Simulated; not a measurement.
# Calculated records

```
Simulated STM of Pt(211)
1.0
     2.77186    0.00000    0.00000
     0.00000    6.78964    0.00000
     0.00000    0.00000   25.80183
Pt
12
Direct
  0.50000 0.00000 0.32943
  0.00000 0.66667 0.36045
  0.50000 0.33333 0.39146
  0.00000 0.00000 0.42247
  0.50000 0.66168 0.45529
  0.00000 0.32677 0.48623
  0.50000 0.99207 0.51731
  0.00000 0.66712 0.54949
  0.50000 0.32471 0.57731
  0.00000 0.00326 0.61825
  0.50000 0.68204 0.64413
  0.00000 0.35562 0.66659
# method: plane-wave DFT, r2SCAN, built-in PAW; Tersoff-Hamann images (and 3 further levels or steps)
# program: unnamed code
# settings of one run: cutoff 500 eV, 22×10×1 k-mesh, Fermi-Dirac occupations, smearing width 0.05 eV, surface Pt(211), biases (-0.3, -1, -2, 0.3, 1, 2) V, heights (2.5, 4) Å, PAW set soft 2
# cost: 6 runs, 24 min in all on 4 threads of AMD EPYC 9R14 (Zen 4), shared host (the runs of this entry)
# notes: The program’s warnings: xc potential rough in thin density. The in-plane cell was held at the value typed in, not relaxed. Spin-orbit coupling is left out, which matters for the bands of elements this heavy.
# work function: 5.60 eV
# filled states, sample bias -0.3 V, setpoint the mean density at 2.5 Å: corrugation 1.3 Å, highest over Pt
# filled states, sample bias -0.3 V, setpoint the mean density at 4 Å: corrugation 0.80 Å, highest over Pt
# filled states, sample bias -1 V, setpoint the mean density at 2.5 Å: corrugation 1.2 Å, highest over Pt
# filled states, sample bias -1 V, setpoint the mean density at 4 Å: corrugation 0.75 Å, highest over Pt
# filled states, sample bias -2 V, setpoint the mean density at 2.5 Å: corrugation 1.1 Å, highest over Pt
# filled states, sample bias -2 V, setpoint the mean density at 4 Å: corrugation 0.72 Å, highest over Pt
# empty states, sample bias +0.3 V, setpoint the mean density at 2.5 Å: corrugation 1.2 Å, highest over Pt
# empty states, sample bias +0.3 V, setpoint the mean density at 4 Å: corrugation 0.75 Å, highest over Pt
# empty states, sample bias +1 V, setpoint the mean density at 2.5 Å: corrugation 1.1 Å, highest over Pt
# empty states, sample bias +1 V, setpoint the mean density at 4 Å: corrugation 0.67 Å, highest over Pt
# empty states, sample bias +2 V, setpoint the mean density at 2.5 Å: corrugation 1.1 Å, highest over Pt
# empty states, sample bias +2 V, setpoint the mean density at 4 Å: corrugation 0.71 Å, highest over Pt
```

[Logs are printed without paths, hosts, clocks, repeated set-up lines and the standing remarks that a program may print on its own settings, such as how far it seeks lower states.]

[Hosts, paths, dates, database ids (printed as entryN), source tags and the programs' standing remarks are cut or masked in the printed files.]
